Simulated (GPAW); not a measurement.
Records of electronic-structure calculations.

```cif
data_bi
_symmetry_space_group_name_H-M 'P 1'
_symmetry_Int_Tables_number 1
_cell_length_a 4.3533
_cell_length_b 4.3533
_cell_length_c 12.6000
_cell_angle_alpha 90.000
_cell_angle_beta 90.000
_cell_angle_gamma 120.000
_cell_volume 206.80
loop_
_atom_site_label
_atom_site_type_symbol
_atom_site_fract_x
_atom_site_fract_y
_atom_site_fract_z
_atom_site_occupancy
Bi1 Bi 0.33333 0.66667 0.43186 1
Bi2 Bi 0.66667 0.33333 0.56814 1
_calc_subject 'Quasiparticle gap of Bi (buckled honeycomb monolayer) in GPAW'
_calc_method 'DFT, PBE, plane waves, PAW (and 1 further level or step)'
_calc_program 'GPAW 26.7.0'
_calc_settings_of_one_run 'cutoff 550 eV, GPAW PAW setups 1.2.1 data release, 6×6×1 k-mesh'
_calc_cost '4 runs, 4.7 min in all on 4 MPI ranks of Arm Neoverse V1, shared host (the runs of this entry)'
_calc_notes 'Values taken over the cell’s volume include its vacuum. The start is a generated structure, not a measured one. Limits: no spin-orbit coupling. The calculation has static nuclei and no excitons; a measured gap holds zero-point and thermal motion, which mostly lowers it. A miss this large is more than these effects usually give: the weak screening of a free sheet binds excitons tightly, and optical edges lie far under the quasiparticle gap. With atoms this heavy the missing spin-orbit coupling can matter too. Bands and cutoff are finite, so the gap is not at the basis limit. The miss can reach some tenths of an eV and take either sign; the mesh is an error of its own.'
_calc_pbe_gap '0.61 eV, direct'
_calc_g0w0_gap_on_the_mesh '1.12 eV'
_calc_gw_settings '6×6×1 mesh, 156 bands, screening to 48 eV, full frequency, Hilbert transform'
_calc_known_limits 'not at the basis limit; no spin-orbit coupling'
```

[Paths, hosts, dates, memory and timing lines, banners, echoed tables and standing remarks are left out of the program output.]

[Logs are printed without paths, hosts, clocks, repeated set-up lines and the standing remarks that a program may print on its own settings, such as how far it seeks lower states.]

[Runs of the session that timed out or met a known fault of the program may be left out.]

[Hosts, paths, dates, database ids (printed as entryN), source tags and the programs' standing remarks are cut or masked in the printed files.]
